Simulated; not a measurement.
# How much does B in Cu(111), 2x2 scatter?, part 2 of 3

Aim: the resistance that B in Cu(111), 2x2 adds to the host.

unnamed code; plane-wave DFT, PBE, PAW files; ballistic transport by layer matching (Landauer), zero bias; PAW set soft_1 (the session's first sound run).

So far, resistivity per at.% scaled from this dense plane, with the factor 3/4 for isotropic scattering (µΩ cm): step 3 (resistance at ideal sites) 2.93.

### Step 4. Relaxing the neighbours

The neighbours of the defect are let go while the lead's layers stay on their sites, since a lead must repeat to 0.01 Å.

This step: plane-wave DFT, PBE, PAW files; relaxation with the lead's layers held; PAW set soft_1.

File input.yaml:

```yaml
crystal:
  lattice:
    - [5.1123254594, 0.0, 0.0]
    - [-2.5561627297, 4.4274037203, 0.0]
    - [-1.2780813649, 0.73790062, 22.9580794202]
  atoms:
    - { symbol: Cu, position: [0.0075757576, 0.9924242424, 0.0454545455] }
    - { symbol: Cu, position: [0.0075757576, 0.4924242424, 0.0454545455] }
    - { symbol: Cu, position: [0.5075757576, 0.9924242424, 0.0454545455] }
    - { symbol: Cu, position: [0.5075757576, 0.4924242424, 0.0454545455] }
    - { symbol: Cu, position: [0.1893939394, 0.3106060606, 0.1363636364] }
    - { symbol: Cu, position: [0.1893939394, 0.8106060606, 0.1363636364] }
    - { symbol: Cu, position: [0.6893939394, 0.3106060606, 0.1363636364] }
    - { symbol: Cu, position: [0.6893939394, 0.8106060606, 0.1363636364] }
    - { symbol: Cu, position: [0.3712121212, 0.1287878788, 0.2272727273] }
    - { symbol: Cu, position: [0.3712121212, 0.6287878788, 0.2272727273] }
    - { symbol: Cu, position: [0.8712121212, 0.1287878788, 0.2272727273] }
    - { symbol: Cu, position: [0.8712121212, 0.6287878788, 0.2272727273] }
    - { symbol: Cu, position: [0.053030303, 0.946969697, 0.3181818182] }
    - { symbol: Cu, position: [0.053030303, 0.446969697, 0.3181818182] }
    - { symbol: Cu, position: [0.553030303, 0.946969697, 0.3181818182] }
    - { symbol: Cu, position: [0.553030303, 0.446969697, 0.3181818182] }
    - { symbol: Cu, position: [0.2348484848, 0.2651515152, 0.4090909091] }
    - { symbol: Cu, position: [0.2348484848, 0.7651515152, 0.4090909091] }
    - { symbol: Cu, position: [0.7348484848, 0.2651515152, 0.4090909091] }
    - { symbol: Cu, position: [0.7348484848, 0.7651515152, 0.4090909091] }
    - { symbol: Cu, position: [0.4166666667, 0.0833333333, 0.5] }
    - { symbol: Cu, position: [0.4166666667, 0.5833333333, 0.5] }
    - { symbol: Cu, position: [0.9166666667, 0.0833333333, 0.5] }
    - { symbol: Cu, position: [0.9166666667, 0.5833333333, 0.5] }
    - { symbol: Cu, position: [0.0984848485, 0.9015151515, 0.5909090909] }
    - { symbol: Cu, position: [0.0984848485, 0.4015151515, 0.5909090909] }
    - { symbol: Cu, position: [0.5984848485, 0.9015151515, 0.5909090909] }
    - { symbol: Cu, position: [0.5984848485, 0.4015151515, 0.5909090909] }
    - { symbol: Cu, position: [0.2803030303, 0.2196969697, 0.6818181818] }
    - { symbol: Cu, position: [0.2803030303, 0.7196969697, 0.6818181818] }
    - { symbol: Cu, position: [0.7803030303, 0.2196969697, 0.6818181818] }
    - { symbol: Cu, position: [0.7803030303, 0.7196969697, 0.6818181818] }
    - { symbol: B, position: [0.2575757576, 0.2424242424, 0.5454545455] }
    - { symbol: Cu, position: [0.4621212121, 0.0378787879, 0.7727272727] }
    - { symbol: Cu, position: [0.4621212121, 0.5378787879, 0.7727272727] }
    - { symbol: Cu, position: [0.9621212121, 0.0378787879, 0.7727272727] }
    - { symbol: Cu, position: [0.9621212121, 0.5378787879, 0.7727272727] }
    - { symbol: Cu, position: [0.1439393939, 0.8560606061, 0.8636363636] }
    - { symbol: Cu, position: [0.1439393939, 0.3560606061, 0.8636363636] }
    - { symbol: Cu, position: [0.6439393939, 0.8560606061, 0.8636363636] }
    - { symbol: Cu, position: [0.6439393939, 0.3560606061, 0.8636363636] }
    - { symbol: Cu, position: [0.3257575758, 0.1742424242, 0.9545454545] }
    - { symbol: Cu, position: [0.3257575758, 0.6742424242, 0.9545454545] }
    - { symbol: Cu, position: [0.8257575758, 0.1742424242, 0.9545454545] }
    - { symbol: Cu, position: [0.8257575758, 0.6742424242, 0.9545454545] }
kpoints:
  mp_grid: { grid: [5, 5, 1] }
hamiltonian:
  xc: pbe
  pseudopotentials: { kind: paw, paw: { folder: soft_1 } }
scf:
  occupations: { method: fermi_dirac, width: 0.1 }
relax:
  f_tol: 0.03
  max_steps: 40
  constraints:
    - { sites: [0, 1, 2, 3, 4, 5, 6, 7, 8, 9, 10, 11, 33, 34, 35, 36, 37, 38, 39, 40, 41, 42, 43, 44] }
```

Command:

```sh
> dft run input.yaml --threads 4 --pin off --max-ram 15360MiB --backend cpu --events-out ev --progress --plain --runs-dir out
```

Numbers of over 12 decimals in the logs are rounded to 6 here.

What it wrote:

```text
Warning: crystal.symmetry: narrowed to the stabiliser of the relax constraints — unitary ops 4 → 2; lowered at sites 12, 13, 14, 15, 33, 34, 35, 36 (the operations that carried what is held of a site onto what its image site leaves free; the constrained walk keeps no symmetry that its constraints do not admit)
[...]
Crystal: 45 atoms, lattice volume = 519.641 Å³
Basis set: ecut = 420 eV, 10219 PW (Γ), exchange–correlation on 72×72×320 points (8 copies of the dense FFT grid, shifted against one another)
Bands: 504, of which v1, the nominal top of the filled ones, is band 420 counted from 1 (419 counted from 0)
Symmetry: 2 space group operations
k-points: 9 of 25 (time reversal used)
[...]
SCF iter   1: F=—  HF=-291707.473172 eV  |F-HF|=—  |Δ(HF+E_count)|=         —  Δρ=2.81e-1  dr2=2.91e2  ethr=3.10e-3  ⟨swp⟩=4.8  Hψ=13683  notcnv=0  defer=22
[...]
SCF iter  12: F=-291661.310583 eV  HF=-291661.310606 eV  |F-HF|=2.32e-5  |Δ(HF+E_count)|=   6.32e-6  Δρ=4.03e-5  dr2=2.23e-5  ethr=2.68e-9  ⟨swp⟩=3.0  Hψ=11048  notcnv=0
SCF 1 converged in 12 iterations: F = -291661.310583 eV  dr2 = 2.23e-5
[...]
relax step   1: F+E_penalty+E_count = -291661.31058298 eV  Δ(F+E_penalty+E_count) = +0.000e0 eV  max|allowed force component| = 2.239e0 eV/Å  Δτ_max = 0.0000 Å  (12 SCF iters, dr2 threshold 2.25e-5 eV, accepted)
[...]
iter 1 solved again at ethr=1.23e-5 eV; its pass at ethr=3.10e-3 eV (dr2=1.03e-1 eV) is discarded
[...]
SCF iter   6: F=-291661.896333 eV  HF=-291661.896390 eV  |F-HF|=5.70e-5  |Δ(HF+E_count)|=   9.16e-6  Δρ=4.04e-5  dr2=5.04e-5  ethr=1.19e-8  ⟨swp⟩=2.0  Hψ=12346  notcnv=0
SCF 2 converged in 6 iterations: F = -291661.896333 eV  dr2 = 5.04e-5
relax step   2: F+E_penalty+E_count = -291661.89633293 eV  Δ(F+E_penalty+E_count) = -5.857e-1 eV  max|allowed force component| = 1.389e0 eV/Å  Δτ_max = 0.0490 Å  (6 SCF iters, dr2 threshold 1.00e-4 eV, accepted)
SCF iter   1: F=—  HF=-291662.492599 eV  |F-HF|=—  |Δ(HF+E_count)|=         —  Δρ=9.91e-3  dr2=3.80e-1  ethr=4.39e-4  ⟨swp⟩=5.1  Hψ=10134  notcnv=0  defer=415
[...]
SCF iter   8: F=-291662.376733 eV  HF=-291662.376777 eV  |F-HF|=4.37e-5  |Δ(HF+E_count)|=   1.32e-5  Δρ=5.35e-5  dr2=4.40e-5  ethr=1.15e-8  ⟨swp⟩=3.0  Hψ=11848  notcnv=0
SCF 3 converged in 8 iterations: F = -291662.376733 eV  dr2 = 4.40e-5
relax step   3: F+E_penalty+E_count = -291662.37673323 eV  Δ(F+E_penalty+E_count) = -4.804e-1 eV  max|allowed force component| = 2.281e-1 eV/Å  Δτ_max = 0.0973 Å  (8 SCF iters, dr2 threshold 1.00e-4 eV, accepted)
[...]
relax step   4: F+E_penalty+E_count = -291662.39544771 eV  Δ(F+E_penalty+E_count) = -1.871e-2 eV  max|allowed force component| = 2.124e-1 eV/Å  Δτ_max = 0.0432 Å  (9 SCF iters, dr2 threshold 3.25e-6 eV, accepted)
[...]
relax step   5: F+E_penalty+E_count = -291662.40347734 eV  Δ(F+E_penalty+E_count) = -8.030e-3 eV  max|allowed force component| = 3.627e-2 eV/Å  Δτ_max = 0.0133 Å  (6 SCF iters, dr2 threshold 2.82e-6 eV, accepted)
SCF iter   1: F=—  HF=-291662.404778 eV  |F-HF|=—  |Δ(HF+E_count)|=         —  Δρ=5.72e-4  dr2=7.83e-4  ethr=2.06e-6  ⟨swp⟩=3.9  Hψ=8229  notcnv=0  defer=564
[...]
SCF iter   8: F=-291662.404079 eV  HF=-291662.404079 eV  |F-HF|=9.44e-8  |Δ(HF+E_count)|=   4.77e-9  Δρ=2.17e-6  dr2=8.56e-8  ethr=1.19e-11  ⟨swp⟩=3.0  Hψ=12089  notcnv=0
SCF 6 converged in 8 iterations: F = -291662.404079 eV  dr2 = 8.56e-8
relax step   6: F+E_penalty+E_count = -291662.40407918 eV  Δ(F+E_penalty+E_count) = -6.018e-4 eV  max|allowed force component| = 5.532e-3 eV/Å  Δτ_max = 0.0081 Å  (8 SCF iters, accepted)
SCF converged after 8 iterations
Free energy (F): -291662.404079 eV
[...]
Internal energy: -291661.913935 eV  (E = F + TS)
E sigma→0 (E₀):  -291662.159007 eV
Entropy (-TS):   -0.490144 eV (-10.892 meV/atom)
Fermi energy:    16.553471 eV
[...]
--- Forces (eV/Å), atoms counted from 1 ---
  atom   1  Cu     0.00556228     0.00983344    -0.00212327
  atom   2  Cu     0.00651454    -0.00376117    -0.01032900
  atom   3  Cu    -0.00654712     0.00377998     0.00644658
  atom   4  Cu    -0.00573487    -0.00973379    -0.00212327
  atom   5  Cu     0.00346106    -0.00199824     0.00860278
  atom   6  Cu    -0.00271317     0.00230663    -0.00733130
  atom   7  Cu    -0.00335419     0.00119635    -0.00733130
  atom   8  Cu     0.00411980    -0.00237857    -0.01037154
  atom   9  Cu     0.01579239    -0.00911774    -0.24399357
  atom  10  Cu    -0.00328047     0.01248761    -0.24613507
  atom  11  Cu    -0.01245482    -0.00340284    -0.24613507
  atom  12  Cu     0.00291344    -0.00168208    -0.23103069
  atom  13  Cu    -0.00007071     0.00025466    -0.00005544
  atom  14  Cu     0.00024742    -0.00014285    -0.00022093
  atom  15  Cu     0.00007226    -0.00004172    -0.00009821
  atom  16  Cu    -0.00025590    -0.00006609    -0.00005544
  atom  17  Cu    -0.00002759     0.00001593     0.00073365
  atom  18  Cu    -0.00017026    -0.00015893    -0.00023023
  atom  19  Cu     0.00005251     0.00022692    -0.00023023
  atom  20  Cu     0.00010886    -0.00006285    -0.00032471
  atom  21  Cu     0.00187753    -0.00108399     0.00165740
  atom  22  Cu     0.00012333    -0.00019469     0.00287485
  atom  23  Cu     0.00023027    -0.00000946     0.00287485
  atom  24  Cu    -0.00028137     0.00016245     0.00447014
  atom  25  Cu     0.00006745    -0.00033798    -0.00245451
  atom  26  Cu    -0.00239817     0.00138458    -0.00081572
  atom  27  Cu     0.00033191    -0.00019163    -0.00553233
  atom  28  Cu     0.00032642     0.00011057    -0.00245451
  atom  29  Cu     0.00009037    -0.00005218    -0.00045393
  atom  30  Cu    -0.00007347     0.00009875     0.00063339
  atom  31  Cu    -0.00012225     0.00001425     0.00063339
  atom  32  Cu     0.00006256    -0.00003612     0.00067068
  atom  33  B     -0.00030897     0.00017839    -0.00226946
  atom  34  Cu    -0.01324659     0.00764792     0.25154017
  atom  35  Cu    -0.00317015    -0.01670651     0.25008151
  atom  36  Cu     0.01288318     0.01109869     0.25008151
  atom  37  Cu     0.00026629    -0.00015374     0.20475158
  atom  38  Cu     0.00422468    -0.00560050     0.01791550
  atom  39  Cu    -0.00851123     0.00491396     0.01547748
  atom  40  Cu    -0.00265940     0.00153540    -0.00030000
  atom  41  Cu     0.00696252    -0.00085843     0.01791550
  atom  42  Cu    -0.00360816     0.00208317    -0.01626341
  atom  43  Cu     0.00317619    -0.00243942    -0.00064916
  atom  44  Cu     0.00370070    -0.00153095    -0.00064916
  atom  45  Cu    -0.00417762     0.00241195     0.00261883
  max |Σ_I F_I| component: 1.83e-5 eV/Å
--- Relaxed structure (6 steps of the walk, 6 accepted, 0 SCFs on fresh bases) ---
  F+E_penalty+E_count = -291662.40407918 eV   max|allowed force component| = 5.532e-3 eV/Å
  atoms:
    - { symbol: Cu, position: [0.00757576, 0.992424, 0.045455] }
    - { symbol: Cu, position: [0.00757576, 0.492424, 0.045455] }
    - { symbol: Cu, position: [0.507576, 0.992424, 0.045455] }
    - { symbol: Cu, position: [0.507576, 0.492424, 0.045455] }
    - { symbol: Cu, position: [0.189394, 0.310606, 0.136364] }
    - { symbol: Cu, position: [0.189394, 0.810606, 0.136364] }
    - { symbol: Cu, position: [0.689394, 0.310606, 0.136364] }
    - { symbol: Cu, position: [0.689394, 0.810606, 0.136364] }
    - { symbol: Cu, position: [0.371212, 0.128788, 0.227273] }
    - { symbol: Cu, position: [0.371212, 0.628788, 0.227273] }
    - { symbol: Cu, position: [0.871212, 0.128788, 0.227273] }
    - { symbol: Cu, position: [0.871212, 0.628788, 0.227273] }
    - { symbol: Cu, position: [0.052978, 0.947517, 0.315749] }
    - { symbol: Cu, position: [0.052889, 0.447111, 0.315743] }
    - { symbol: Cu, position: [0.552831, 0.947169, 0.316005] }
    - { symbol: Cu, position: [0.552483, 0.447022, 0.315749] }
    - { symbol: Cu, position: [0.234198, 0.265802, 0.404156] }
    - { symbol: Cu, position: [0.231583, 0.764184, 0.404617] }
    - { symbol: Cu, position: [0.735816, 0.268417, 0.404617] }
    - { symbol: Cu, position: [0.735933, 0.764067, 0.404555] }
    - { symbol: Cu, position: [0.422382, 0.077618, 0.492535] }
    - { symbol: Cu, position: [0.422928, 0.597481, 0.492519] }
    - { symbol: Cu, position: [0.902519, 0.077072, 0.492519] }
    - { symbol: Cu, position: [0.917288, 0.582712, 0.499403] }
    - { symbol: Cu, position: [0.091978, 0.887577, 0.596123] }
    - { symbol: Cu, position: [0.092554, 0.407446, 0.596091] }
    - { symbol: Cu, position: [0.597627, 0.902373, 0.589256] }
    - { symbol: Cu, position: [0.612423, 0.408022, 0.596123] }
    - { symbol: Cu, position: [0.280710, 0.219290, 0.684458] }
    - { symbol: Cu, position: [0.283205, 0.720821, 0.684019] }
    - { symbol: Cu, position: [0.779179, 0.216795, 0.684019] }
    - { symbol: Cu, position: [0.779055, 0.720945, 0.684082] }
    - { symbol: B, position: [0.257488, 0.242512, 0.544320] }
    - { symbol: Cu, position: [0.462121, 0.037879, 0.772727] }
    - { symbol: Cu, position: [0.462121, 0.537879, 0.772727] }
    - { symbol: Cu, position: [0.962121, 0.037879, 0.772727] }
    - { symbol: Cu, position: [0.962121, 0.537879, 0.772727] }
    - { symbol: Cu, position: [0.143939, 0.856061, 0.863636] }
    - { symbol: Cu, position: [0.143939, 0.356061, 0.863636] }
    - { symbol: Cu, position: [0.643939, 0.856061, 0.863636] }
    - { symbol: Cu, position: [0.643939, 0.356061, 0.863636] }
    - { symbol: Cu, position: [0.325758, 0.174242, 0.954545] }
    - { symbol: Cu, position: [0.325758, 0.674242, 0.954545] }
    - { symbol: Cu, position: [0.825758, 0.174242, 0.954545] }
    - { symbol: Cu, position: [0.825758, 0.674242, 0.954545] }
```

Wall time 13 min (4 threads of Arm Neoverse V1, shared host); peak memory 5.2 GiB.

The steps of the relaxation:

| step | energy less that of the first step (eV) | largest force component (eV/Å) |
| --- | --- | --- |
| 1 | 0.0000 | 2.2391 |
| 2 | -0.5857 | 1.3894 |
| 3 | -1.0661 | 0.2281 |
| 4 | -1.0849 | 0.2124 |
| 5 | -1.0929 | 0.0363 |
| 6 | -1.0935 | 0.0055 |

The atoms that moved most (Å):

```
atom      dx      dy      dz  length
Cu21   0.053  -0.031  -0.171   0.182
Cu22   0.005   0.057  -0.172   0.181
Cu23  -0.047  -0.033  -0.172   0.181
Cu26  -0.052   0.030   0.119   0.133
Cu28   0.048   0.033   0.120   0.133
Cu25  -0.004  -0.058   0.120   0.133
Cu17   0.001  -0.001  -0.113   0.113
Cu20   0.014  -0.008  -0.104   0.105
```

Numbers from this step:

```yaml
free_energy: -291662.4041 eV
energy_at_zero_smearing: -291662.1590 eV
fermi_energy: 16.55 eV
```

The largest force component on a free atom ends at 0.0055 eV/Å, under the tolerance of 0.03, after 6 steps.

(Part 2 of 3 ends here.)

[Logs are printed without paths, hosts, clocks, repeated set-up lines and the standing remarks that a program may print on its own settings, such as how far it seeks lower states.]

[Hosts, paths, dates, database ids (printed as entryN), source tags and the programs' standing remarks are cut or masked in the printed files.]
